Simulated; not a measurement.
# Minibands of SnSe2/MgBr2 superlattices, part 2 of 5

How do the layer thicknesses change the gap of SnSe2/MgBr2? The crystals are SnSe2 1T layers and MgBr2 1T layers, on a common net of side 3.835 Å (-0.1 % and +0.1 % against typed lattice constants near PBE's). Layer spacings come from each crystal relaxed along the normal on that net, and the joins take the mean spacing. The stacks are then relaxed. The first steps treat the bulk crystals alone. r2SCAN has lattice constants of its own, so the true strain differs.

r2SCAN+D3(BJ) DFT, plane waves, PAW files (the session's first sound run).

So far, gap on the k-mesh (eV): step 3 (band edges, strain -0.0013, crystal SnSe2 1T layers) 1.05.

### 4. Relaxing along the normal, strain 0.0013, crystal MgBr2 1T layers

This step: r2SCAN+D3(BJ) DFT, plane waves, PAW files.

System of this step: MgBr2. The structure is trigonal, space group P-3m1 (No. 164). Conventional cell: a = 3.835 Å, b = 3.835 Å, c = 6.260 Å, α = 90.00°, β = 90.00°, γ = 120.00°. Nearest to Br lie 3 Mg at 2.67 Å. Mg has 6 Br at 2.67 Å nearest. Farther neighbours and most contacts between anions are not listed.

The crystal is held to the common net and relaxed along the normal.

Input file input.yaml:

```yaml
crystal:
  lattice:
    - [3.835, 0.0, 0.0]
    - [-1.9175, 3.3212074235, 0.0]
    - [0.0, 0.0, 6.26]
  atoms:
    - { symbol: Br, position: [0.3333333333, 0.6666666667, 0.0] }
    - { symbol: Mg, position: [0.0, 0.0, 0.2396166134] }
    - { symbol: Br, position: [0.6666666667, 0.3333333333, 0.4792332268] }
kpoints:
  mp_grid: { grid: [8, 8, 4] }
scf:
  occupations: { method: fixed }
  max_iter: 120
hamiltonian:
  xc: r2scan
  dispersion: d3bj
output: {}
relax:
  f_tol: 0.01
  max_steps: 40
  cell: { fix: [a, b, angles] }
```

Command:

```
dft run input.yaml --threads 4 --pin off --max-ram 10240MiB --backend cpu --events-out ev --progress --plain --runs-dir out
```

Numbers of over 12 decimals in the logs are rounded to 6 here.

Output:

```text
[...]
Crystal: 3 atoms, lattice volume = 79.733 Å³
Basis set: ecut = 500 eV, 1985 PW (Γ), exchange–correlation on 120×120×192 points (64 copies of the dense FFT grid, shifted against one another)
Bands: 16, of which v1, the nominal top of the filled ones, is band 12 counted from 1 (11 counted from 0)
Symmetry: 12 space group operations
[...]
k-points: 35 of 256
[...]
SCF iter   1: F=—  HF=-7517.592740 eV  |F-HF|=—  |Δ(HF+E_count)|=         —  Δρ=4.57e-3  dr2=1.84e-2  dr2_τ=7.38e-3  ethr=1.77e-3  ⟨swp⟩=5.7  Hψ=2833  notcnv=0  defer=66
[...]
SCF iter   6: F=-7517.627984 eV  HF=-7517.627984 eV  |F-HF|=5.35e-9  |Δ(HF+E_count)|=   1.83e-7  Δρ=3.16e-6  dr2=6.54e-9  dr2_τ=2.85e-10  ethr=4.17e-10  ⟨swp⟩=5.0  Hψ=2163  notcnv=0
SCF 1 converged in 6 iterations: F = -7517.627984 eV  dr2 = 6.54e-9
[...]
relax step   1: F+E_penalty+E_count = -7517.62798414 eV  Δ(F+E_penalty+E_count) = +0.000e0 eV  max|allowed force component| = 3.757e-2 eV/Å  Δτ_max = 0.0000 Å  P = -0.231 GPa  Ω = 79.733 Å³  fix = [a, b, alpha, beta, gamma]  reactions: a -0.260, b -0.260 GPa  (6 SCF iters, dr2 threshold 1.00e-7 eV, accepted)
Crystal: 3 atoms, lattice volume = 79.829 Å³
[...]
SCF iter   5: F=-7517.627778 eV  HF=-7517.627778 eV  |F-HF|=8.07e-9  |Δ(HF+E_count)|=   2.11e-7  Δρ=2.74e-6  dr2=4.66e-9  dr2_τ=1.26e-9  ethr=3.68e-10  ⟨swp⟩=5.0  Hψ=2057  notcnv=0
SCF 2 converged in 5 iterations: F = -7517.627778 eV  dr2 = 4.66e-9
relax step   2: F+E_penalty+E_count = -7517.62777753 eV  Δ(F+E_penalty+E_count) = +2.066e-4 eV  max|allowed force component| = 5.232e-2 eV/Å  Δτ_max = 0.0144 Å  P = +0.044 GPa  Ω = 79.829 Å³  energy of the carried Pulay correction = -1.517e-5 eV  fix = [a, b, alpha, beta, gamma]  (5 SCF iters, dr2 threshold 8.82e-8 eV, rejected (line search))
Crystal: 3 atoms, lattice volume = 79.771 Å³
[...]
SCF iter   7: F=-7517.628183 eV  HF=-7517.628183 eV  |F-HF|=7.28e-12  |Δ(HF+E_count)|=  2.43e-10  Δρ=6.99e-8  dr2=3.16e-12  dr2_τ=1.25e-13  ethr=1.00e-12  ⟨swp⟩=7.0  Hψ=2782  notcnv=0
SCF 3 converged in 7 iterations: F = -7517.628183 eV  dr2 = 3.16e-12
relax step   3: F+E_penalty+E_count = -7517.62818343 eV  Δ(F+E_penalty+E_count) = -1.993e-4 eV  max|allowed force component| = 1.626e-4 eV/Å  Δτ_max = 0.0060 Å  P = -0.117 GPa  Ω = 79.771 Å³  energy of the carried Pulay correction = -5.958e-6 eV  fix = [a, b, alpha, beta, gamma]  reactions: a -0.174, b -0.174 GPa  (7 SCF iters, accepted)
[...]
SCF iter   1: F=—  HF=-7517.628185 eV  |F-HF|=—  |Δ(HF+E_count)|=         —  Δρ=9.11e-7  dr2=3.97e-10  dr2_τ=8.65e-11  ethr=2.59e-7  ⟨swp⟩=3.3  Hψ=4368  notcnv=0  defer=70
eigensolver tolerance schedule: the retry pair's looser diagonalisation over-reported the residual by 156347.67 of it (diagonalisation noise at an unbounded share of the residual, at the tolerance the schedule requests for it); recorded, not acted on — ethr = c·dr2/N_el stays at c = 1.0e-1
[...]
SCF iter   2: F=—  HF=-7517.628186 eV  |F-HF|=—  |Δ(HF+E_count)|=   1.75e-6  Δρ=4.80e-7  dr2=1.12e-10  dr2_τ=5.39e-11  ethr=1.65e-12  ⟨swp⟩=4.2  Hψ=1661  notcnv=0  defer=69
[...]
SCF iter   4: F=-7517.628186 eV  HF=-7517.628186 eV  |F-HF|=9.09e-13  |Δ(HF+E_count)|=  6.37e-12  Δρ=8.71e-8  dr2=4.07e-12  dr2_τ=7.12e-13  ethr=1.00e-12  ⟨swp⟩=6.0  Hψ=2588  notcnv=0
SCF 4 converged in 4 iterations: F = -7517.628186 eV  dr2 = 4.07e-12
relax step   4: F+E_penalty+E_count = -7517.62818648 eV  Δ(F+E_penalty+E_count) = -3.047e-6 eV  max|allowed force component| = 1.598e-4 eV/Å  Δτ_max = 0.0000 Å  P = -0.117 GPa  Ω = 79.771 Å³  fix = [a, b, alpha, beta, gamma]  reactions: a -0.174, b -0.174 GPa  stress off target by 1.62e-3 GPa on what of the cell is left free  SCF on the basis re-selected at this cell (its energy is not comparable with the rows above)  (4 SCF iters)
[...]
SCF converged after 4 iterations
Free energy (F): -7517.628186 eV
[...]
Internal energy: -7517.628186 eV  (E = F + TS)
E sigma→0 (E₀):  -7517.628186 eV
Fermi energy:    2.370248 eV
[...]
--- Forces (eV/Å), atoms counted from 1 ---
  atom   1  Br     0.00000000     0.00000000     0.00015975
  atom   2  Mg    -0.00000000    -0.00000000     0.00000000
  atom   3  Br    -0.00000000    -0.00000000    -0.00015975
  max |Σ_I F_I| component: 2.71e-20 eV/Å
--- Stress (GPa, compression-positive) ---
       -0.174254       0.000000      -0.000000
        0.000000      -0.174254      -0.000000
       -0.000000      -0.000000      -0.001625
  P = ⅓ Tr σ = -0.1167 GPa (-1.167 kbar)
--- Relaxed structure (3 steps of the walk, 2 accepted, 1 SCFs on fresh bases) ---
[...]
cell:  # Å, volume = 79.7705 Å³
    - [3.835000, 0, 0]
    - [-1.917500, 3.321207, 0]
    - [0, 0, 6.262982]
  atoms:
    - { symbol: Br, position: [0.333333, 0.666667, 0.000955423] }
    - { symbol: Mg, position: [0, 0, 0.239617] }
    - { symbol: Br, position: [0.666667, 0.333333, 0.478278] }
```

Run time: 6.1 s. Hardware: 4 threads of Arm Neoverse V2, shared host; peak memory 0.56 GiB; 23 s of CPU time.

Relaxation path:

```
step  energy less that of the first step (eV)  largest force component (eV/Å)  pressure (GPa)  volume (Å³)
   1                                   0.0000                          0.0376           -0.23        79.73
   2                                   0.0002                          0.0523            0.04        79.83
   3                                  -0.0002                          0.0002           -0.12        79.77
  4*                                  -0.0002                          0.0002           -0.12        79.77
```

Relaxation steps marked * repeat the geometry before them on a plane-wave basis chosen anew for their cell, so energy and pressure can jump there. Relaxation step 2 was tried and not accepted.

Forces are held to the 12 operations that the run works with; a distortion that breaks them can't arise in this run.

```
conventional cell, symmetrised  before  after  change
                         a (Å)   3.835  3.835  -0.0 %
                         b (Å)   3.835  3.835  -0.0 %
                         c (Å)   6.260  6.263  +0.0 %
              volume (Å³/atom)   26.58  26.59  +0.0 %
```

Final coordinates:

```xyz
3
Lattice="3.8350 0.0000 0.0000 -1.9175 3.3212 0.0000 0.0000 0.0000 6.2630" Properties=species:S:1:pos:R:3 pbc="T T T"
Br    0.0000    2.2141    0.0060
Mg    0.0000    0.0000    1.5007
Br    1.9175    1.1071    2.9954
```

Numbers from this step:

```yaml
free_energy: -7517.6282 eV
fermi_energy: 2.370 eV
pressure: -0.1167 GPa
```

### 5. The bulk crystal and its band edges, strain 0.0013, crystal MgBr2 1T layers

This step: r2SCAN DFT, plane waves, PAW files.

The band edges of the next crystal.

Input file input.yaml:

```yaml
crystal:
  lattice:
    - [3.835, 0.0, 0.0]
    - [-1.9175, 3.3212074235, 0.0]
    - [0.0, 0.0, 6.2629818149]
  atoms:
    - { symbol: Br, position: [0.3333333333, 0.6666666667, 0.0009554235] }
    - { symbol: Mg, position: [0.0, 0.0, 0.2396166134] }
    - { symbol: Br, position: [0.6666666667, 0.3333333333, 0.4782778033] }
kpoints:
  mp_grid: { grid: [8, 8, 4] }
  band_path: { path: [VBM, CBM], npoints: 24 }
scf:
  occupations: { method: fixed }
  max_iter: 120
hamiltonian:
  xc: r2scan
output:
  eigenvalues: true
checkpoint:
  write: MgBr2.run
  compress: false
  write_wavefunctions: false
```

Output:

```text
[...]
Crystal: 3 atoms, lattice volume = 79.771 Å³
Basis set: ecut = 500 eV, 1985 PW (Γ), exchange–correlation on 120×120×192 points (64 copies of the dense FFT grid, shifted against one another)
Bands: 16, of which v1, the nominal top of the filled ones, is band 12 counted from 1 (11 counted from 0)
Symmetry: 12 space group operations
[...]
k-points: 35 of 256
[...]
SCF iter   1: F=—  HF=-7517.227242 eV  |F-HF|=—  |Δ(HF+E_count)|=         —  Δρ=4.56e-3  dr2=1.83e-2  dr2_τ=7.45e-3  ethr=1.77e-3  ⟨swp⟩=5.7  Hψ=2823  notcnv=0  defer=66
[...]
SCF iter   6: F=-7517.262927 eV  HF=-7517.262927 eV  |F-HF|=5.34e-9  |Δ(HF+E_count)|=   1.82e-7  Δρ=3.12e-6  dr2=6.32e-9  dr2_τ=2.74e-10  ethr=4.17e-10  ⟨swp⟩=6.3  Hψ=2405  notcnv=0
SCF 1 converged in 6 iterations: F = -7517.262927 eV  dr2 = 6.32e-9
[...]
SCF converged after 6 iterations
Free energy (F): -7517.262927 eV
[...]
Internal energy: -7517.262927 eV  (E = F + TS)
E sigma→0 (E₀):  -7517.262927 eV
Fermi energy:    2.370276 eV
[...]
--- Band table (eV; the first three rows and the last of 35) ---
  k-point 0: bands = [... 8 lower, 1.7336, 2.1694, 2.1694, 2.3703, 7.5491, 9.0004, 11.9427, 11.9427]
  k-point 1: bands = [... 8 lower, 1.7700, 1.7816, 2.1306, 2.1306, 8.1115, 9.0496, 11.8399, 11.8399]
  k-point 2: bands = [... 8 lower, 1.8167, 1.8167, 2.0814, 2.0814, 8.7435, 9.0317, 11.7587, 11.7587]
  k-point 34: bands = [... 8 lower, -0.1180, 0.4238, 1.7462, 1.8171, 9.5856, 10.4632, 10.7429, 12.3908]
```

Elapsed: 3.7 s, on 4 threads; peak memory 0.48 GiB.

Numbers from this step:

```
free energy         : -7517.2629 eV
gap on the k-mesh   : 5.179 eV
gap on path         : 5.179 eV, by band count; negative where bands overlap
edge places on path : 0, 0 1/A along the path
```

Levels at VBM (eV): -3.45, -0.64, -0.64, -0.20, -0.20, 0.00, 5.18, 6.63.

The searched edges give 5.18 eV, as on the mesh.

### 6. Relaxing the interfaces, stack SnSe2 12 / MgBr2 12, atomic layers of each crystal 12×12

This step: r2SCAN+D3(BJ) DFT, plane waves, PAW files.

System of this step: SnSe2 (12) / MgBr2 (12). The cell holds 24 atoms: 8 Se, 4 Sn, 8 Br and 4 Mg. Cell: a = 3.835 Å, b = 3.835 Å, c = 49.875 Å, α = 90.0°, β = 90.0°, γ = 120.0°. Regions: 0: SnSe2, 12 atoms (8 Se and 4 Sn); 1: MgBr2, 12 atoms (8 Br and 4 Mg). The structure's axis is c.

The stack is relaxed at a fixed cell, since the spacings at the joins were only estimated. The total length stays as laid.

Input file input.yaml:

```yaml
crystal:
  lattice:
    - [3.835, 0.0, 0.0]
    - [-1.9175, 3.3212074235, 0.0]
    - [0.0, 0.0, 49.875142654]
  atoms:
    - { symbol: Se, position: [0.3333333333, 0.6666666667, 0.0] }
    - { symbol: Sn, position: [0.0, 0.0, 0.0314750552] }
    - { symbol: Se, position: [0.6666666667, 0.3333333333, 0.0629501104] }
    - { symbol: Se, position: [0.3333333333, 0.6666666667, 0.1244267889] }
    - { symbol: Sn, position: [0.0, 0.0, 0.1559018441] }
    - { symbol: Se, position: [0.6666666667, 0.3333333333, 0.1873768993] }
    - { symbol: Se, position: [0.3333333333, 0.6666666667, 0.2488535779] }
    - { symbol: Sn, position: [0.0, 0.0, 0.2803286331] }
    - { symbol: Se, position: [0.6666666667, 0.3333333333, 0.3118036883] }
    - { symbol: Se, position: [0.3333333333, 0.6666666667, 0.3732803668] }
    - { symbol: Sn, position: [0.0, 0.0, 0.404755422] }
    - { symbol: Se, position: [0.6666666667, 0.3333333333, 0.4362304772] }
    - { symbol: Br, position: [0.3333333333, 0.6666666667, 0.4997859701] }
    - { symbol: Mg, position: [0.0, 0.0, 0.529755422] }
    - { symbol: Br, position: [0.6666666667, 0.3333333333, 0.559724874] }
    - { symbol: Br, position: [0.3333333333, 0.6666666667, 0.6253591811] }
    - { symbol: Mg, position: [0.0, 0.0, 0.6553286331] }
    - { symbol: Br, position: [0.6666666667, 0.3333333333, 0.6852980851] }
    - { symbol: Br, position: [0.3333333333, 0.6666666667, 0.7509323922] }
    - { symbol: Mg, position: [0.0, 0.0, 0.7809018441] }
    - { symbol: Br, position: [0.6666666667, 0.3333333333, 0.8108712961] }
    - { symbol: Br, position: [0.3333333333, 0.6666666667, 0.8765056032] }
    - { symbol: Mg, position: [0.0, 0.0, 0.9064750552] }
    - { symbol: Br, position: [0.6666666667, 0.3333333333, 0.9364445072] }
kpoints:
  mp_grid: { grid: [8, 8, 2] }
scf:
  occupations: { method: fixed }
  max_iter: 120
hamiltonian:
  xc: r2scan
  dispersion: d3bj
output:
  eigenvalues: false
  forces: true
relax:
  f_tol: 0.02
  max_steps: 40
```

Output:

```text
[...]
settings of this run that can trade accuracy for cost: output.eigenvalues: false. Do not mix this run's numbers with those of runs without the same settings; the input reference describes each key
[...]
Crystal: 24 atoms, lattice volume = 635.251 Å³
Basis set: ecut = 500 eV, 15907 PW (Γ), exchange–correlation on 120×120×1500 points (64 copies of the dense FFT grid, shifted against one another)
Bands: 168, of which v1, the nominal top of the filled ones, is band 140 counted from 1 (139 counted from 0)
Symmetry: 12 space group operations
[...]
k-points: 20 of 128
[...]
SCF iter   1: F=—  HF=-98056.912452 eV  |F-HF|=—  |Δ(HF+E_count)|=         —  Δρ=5.48e-3  dr2=3.07e-1  dr2_τ=5.83e-2  ethr=1.77e-3  ⟨swp⟩=4.5  Hψ=10144  notcnv=0  defer=494
[...]
SCF iter   8: F=-98057.107734 eV  HF=-98057.107734 eV  |F-HF|=3.71e-7  |Δ(HF+E_count)|=   2.43e-6  Δρ=9.88e-6  dr2=7.67e-7  dr2_τ=2.28e-8  ethr=3.57e-9  ⟨swp⟩=2.9  Hψ=9844  notcnv=0
SCF 1 converged in 8 iterations: F = -98057.107734 eV  dr2 = 7.67e-7
[...]
relax step   1: F+E_penalty+E_count = -98057.10773423 eV  Δ(F+E_penalty+E_count) = +0.000e0 eV  max|allowed force component| = 3.541e-2 eV/Å  Δτ_max = 0.0000 Å  (8 SCF iters, dr2 threshold 1.00e-5 eV, accepted)
[...]
SCF iter  10: F=-98057.095269 eV  HF=-98057.095269 eV  |F-HF|=2.56e-9  |Δ(HF+E_count)|=   2.94e-8  Δρ=9.01e-7  dr2=1.20e-8  dr2_τ=2.38e-10  ethr=3.57e-11  ⟨swp⟩=4.0  Hψ=10071  notcnv=0
SCF 2 converged in 10 iterations: F = -98057.095269 eV  dr2 = 1.20e-8
relax step   2: F+E_penalty+E_count = -98057.09526912 eV  Δ(F+E_penalty+E_count) = +1.247e-2 eV  max|allowed force component| = 1.012e-1 eV/Å  Δτ_max = 0.1161 Å  (10 SCF iters, rejected (line search))
SCF iter   1: F=—  HF=-98056.928208 eV  |F-HF|=—  |Δ(HF+E_count)|=         —  Δρ=4.98e-3  dr2=1.01e-1  dr2_τ=3.71e-1  ethr=3.62e-4  ⟨swp⟩=5.0  Hψ=7275  notcnv=0  defer=505
[...]
SCF iter   9: F=-98057.108207 eV  HF=-98057.108207 eV  |F-HF|=9.95e-9  |Δ(HF+E_count)|=   1.27e-7  Δρ=1.86e-6  dr2=4.20e-8  dr2_τ=7.13e-10  ethr=3.57e-11  ⟨swp⟩=4.2  Hψ=10786  notcnv=0
SCF 3 converged in 9 iterations: F = -98057.108207 eV  dr2 = 4.20e-8
relax step   3: F+E_penalty+E_count = -98057.10820666 eV  Δ(F+E_penalty+E_count) = -4.724e-4 eV  max|allowed force component| = 2.018e-2 eV/Å  Δτ_max = 0.0519 Å  (9 SCF iters, accepted)
SCF iter   1: F=—  HF=-98057.094274 eV  |F-HF|=—  |Δ(HF+E_count)|=         —  Δρ=1.41e-3  dr2=8.35e-3  dr2_τ=2.93e-2  ethr=2.86e-5  ⟨swp⟩=4.8  Hψ=7004  notcnv=0  defer=520
[...]
SCF iter   8: F=-98057.109614 eV  HF=-98057.109614 eV  |F-HF|=7.01e-9  |Δ(HF+E_count)|=   4.92e-8  Δρ=1.53e-6  dr2=3.38e-8  dr2_τ=6.84e-10  ethr=3.57e-11  ⟨swp⟩=4.7  Hψ=10727  notcnv=0
SCF 4 converged in 8 iterations: F = -98057.109614 eV  dr2 = 3.38e-8
[...]
relax step   4: F+E_penalty+E_count = -98057.10961354 eV  Δ(F+E_penalty+E_count) = -1.407e-3 eV  max|allowed force component| = 2.468e-3 eV/Å  Δτ_max = 0.0203 Å  (8 SCF iters, accepted)
[...]
SCF iter   2: F=-98057.109614 eV  HF=-98057.109614 eV  |F-HF|=7.28e-10  |Δ(HF+E_count)|=   1.46e-9  Δρ=9.74e-7  dr2=1.57e-8  dr2_τ=1.95e-10  ethr=1.21e-11  ⟨swp⟩=3.2  Hψ=9023  notcnv=0
SCF 5 converged in 2 iterations: F = -98057.109614 eV  dr2 = 1.57e-8
SCF converged after 2 iterations
Free energy (F): -98057.109614 eV
[...]
Internal energy: -98057.109614 eV  (E = F + TS)
E sigma→0 (E₀):  -98057.109614 eV
Fermi energy:    5.551991 eV
[...]
--- Forces (eV/Å), atoms counted from 1 ---
  atom   1  Se     0.00000000     0.00000000    -0.00065989
  atom   2  Sn     0.00000000    -0.00000000    -0.00091557
  atom   3  Se    -0.00000000    -0.00000000    -0.00189918
  atom   4  Se    -0.00000000     0.00000000    -0.00122810
  atom   5  Sn    -0.00000000    -0.00000000    -0.00246911
  atom   6  Se    -0.00000000    -0.00000000    -0.00225039
  atom   7  Se     0.00000000     0.00000000     0.00225039
  atom   8  Sn     0.00000000     0.00000000     0.00246911
  atom   9  Se    -0.00000000    -0.00000000     0.00122810
  atom  10  Se     0.00000000     0.00000000     0.00189918
  atom  11  Sn    -0.00000000     0.00000000     0.00091557
  atom  12  Se    -0.00000000    -0.00000000     0.00065989
  atom  13  Br     0.00000000     0.00000000     0.00080663
  atom  14  Mg    -0.00000000    -0.00000000    -0.00117015
  atom  15  Br    -0.00000000    -0.00000000    -0.00233541
  atom  16  Br     0.00000000     0.00000000    -0.00193133
  atom  17  Mg    -0.00000000     0.00000000    -0.00202826
  atom  18  Br    -0.00000000    -0.00000000    -0.00148277
  atom  19  Br     0.00000000     0.00000000     0.00148277
  atom  20  Mg     0.00000000    -0.00000000     0.00202826
  atom  21  Br     0.00000000    -0.00000000     0.00193133
  atom  22  Br     0.00000000     0.00000000     0.00233541
  atom  23  Mg     0.00000000     0.00000000     0.00117015
  atom  24  Br     0.00000000    -0.00000000    -0.00080663
  max |Σ_I F_I| component: 1.86e-17 eV/Å
--- Relaxed structure (4 steps of the walk, 3 accepted, 0 SCFs on fresh bases) ---
  F+E_penalty+E_count = -98057.10961354 eV   max|allowed force component| = 2.468e-3 eV/Å
  atoms:
    - { symbol: Se, position: [0.333333, 0.666667, 0.000614999] }
    - { symbol: Sn, position: [8.602400692096914e-19, 0, 0.032071] }
    - { symbol: Se, position: [0.666667, 0.333333, 0.063552] }
    - { symbol: Se, position: [0.333333, 0.666667, 0.124710] }
    - { symbol: Sn, position: [4.012113384761159e-19, 0, 0.156180] }
    - { symbol: Se, position: [0.666667, 0.333333, 0.187646] }
    - { symbol: Se, position: [0.333333, 0.666667, 0.248584] }
    - { symbol: Sn, position: [-4.012113384761163e-19, 0, 0.280051] }
    - { symbol: Se, position: [0.666667, 0.333333, 0.311520] }
    - { symbol: Se, position: [0.333333, 0.666667, 0.372679] }
    - { symbol: Sn, position: [-8.602400692096916e-19, 0, 0.404160] }
    - { symbol: Se, position: [0.666667, 0.333333, 0.435615] }
    - { symbol: Br, position: [0.333333, 0.666667, 0.500651] }
    - { symbol: Mg, position: [1.2108000251302362e-18, 0, 0.530594] }
    - { symbol: Br, position: [0.666667, 0.333333, 0.560547] }
    - { symbol: Br, position: [0.333333, 0.666667, 0.625765] }
    - { symbol: Mg, position: [5.484957270261404e-19, 0, 0.655709] }
    - { symbol: Br, position: [0.666667, 0.333333, 0.685645] }
    - { symbol: Br, position: [0.333333, 0.666667, 0.750585] }
    - { symbol: Mg, position: [-5.484957270261398e-19, 0, 0.780522] }
    - { symbol: Br, position: [0.666667, 0.333333, 0.810465] }
    - { symbol: Br, position: [0.333333, 0.666667, 0.875684] }
    - { symbol: Mg, position: [-1.2108000251302364e-18, 0, 0.905636] }
    - { symbol: Br, position: [0.666667, 0.333333, 0.935579] }
[...]
```

The job ended after 4.9 min (4 threads; peak memory 5 GiB; 19 min of CPU time).

The steps of the relaxation:

```
step  energy less that of the first step (eV)  largest force component (eV/Å)
   1                                   0.0000                          0.0354
   2                                   0.0125                          0.1012
   3                                  -0.0005                          0.0202
   4                                  -0.0019                          0.0025
```

Relaxation step 2 was tried and not accepted.

The run keeps the 12 symmetry operations that it works with, so distortions that break them were not tested.

The atoms that moved most (Å):

```
atom     dx     dy      dz  length
Br24  0.000  0.000  -0.043   0.043
Br13  0.000  0.000   0.043   0.043
Mg14  0.000  0.000   0.042   0.042
Mg23  0.000  0.000  -0.042   0.042
Br15  0.000  0.000   0.041   0.041
Br22  0.000  0.000  -0.041   0.041
 Se1  0.000  0.000   0.031   0.031
Se12  0.000  0.000  -0.031   0.031
```

Numbers from this step:

| Item | Value |
| --- | --- |
| free energy | -98057.1096 eV |
| Fermi energy | 5.552 eV |

The largest force component on a free atom ends at 0.0025 eV/Å.

(Continued in part 3 of 5.)

[Logs are printed without paths, hosts, clocks, repeated set-up lines and the standing remarks that a program may print on its own settings, such as how far it seeks lower states.]

[Hosts, paths, dates, database ids (printed as entryN), source tags and the programs' standing remarks are cut or masked in the printed files.]
